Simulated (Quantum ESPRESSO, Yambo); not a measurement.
An input for Quantum ESPRESSO 7.5 (GaN (honeycomb monolayer)):

```
&control
  calculation = 'nscf'
  prefix = 'x'
  outdir = 'o'
  pseudo_dir = 'pseudo'
/
&system
  ibrav = 0
  nat = 2
  ntyp = 2
  ecutwfc = 104.0
  nbnd = 54
  force_symmorphic = .true.
  noncolin = .true.
  lspinorb = .true.
/
&electrons
  conv_thr = 1e-9
  electron_maxstep = 80
  diago_full_acc = .true.
  diago_thr_init = 5e-6
/
ATOMIC_SPECIES
  Ga 69.723 Ga.upf
  N 14.007 N.upf
CELL_PARAMETERS angstrom
  3.2137349432 0.0000000002 0.0000000000
  -1.6068674718 2.7831761017 0.0000000000
  0.0000000000 0.0000000000 14.0000000000
ATOMIC_POSITIONS crystal
  Ga 0.3333333333 0.6666666667 0.5000451249
  N 0.6666666667 0.3333333333 0.4999548751
K_POINTS automatic
  15 15 1 0 0 0
```

```sh
OMP_NUM_THREADS=1 mpirun -n 8 pw.x -nk 4 -in pw.in > pw.out
```

How long will it take on 8 MPI ranks of Arm Neoverse V1, shared host, and how much memory?

It took 48 s; on shared hardware allow 24 s to 97 s. Peak host memory was 1.1 GiB.

[Paths, hosts, dates, memory and timing lines, banners, echoed tables and standing remarks are left out of the program output.]

[Logs are printed without paths, hosts, clocks, repeated set-up lines and the standing remarks that a program may print on its own settings, such as how far it seeks lower states.]

[Runs of the session that timed out or met a known fault of the program may be left out.]

[Hosts, paths, dates, database ids (printed as entryN), source tags and the programs' standing remarks are cut or masked in the printed files.]
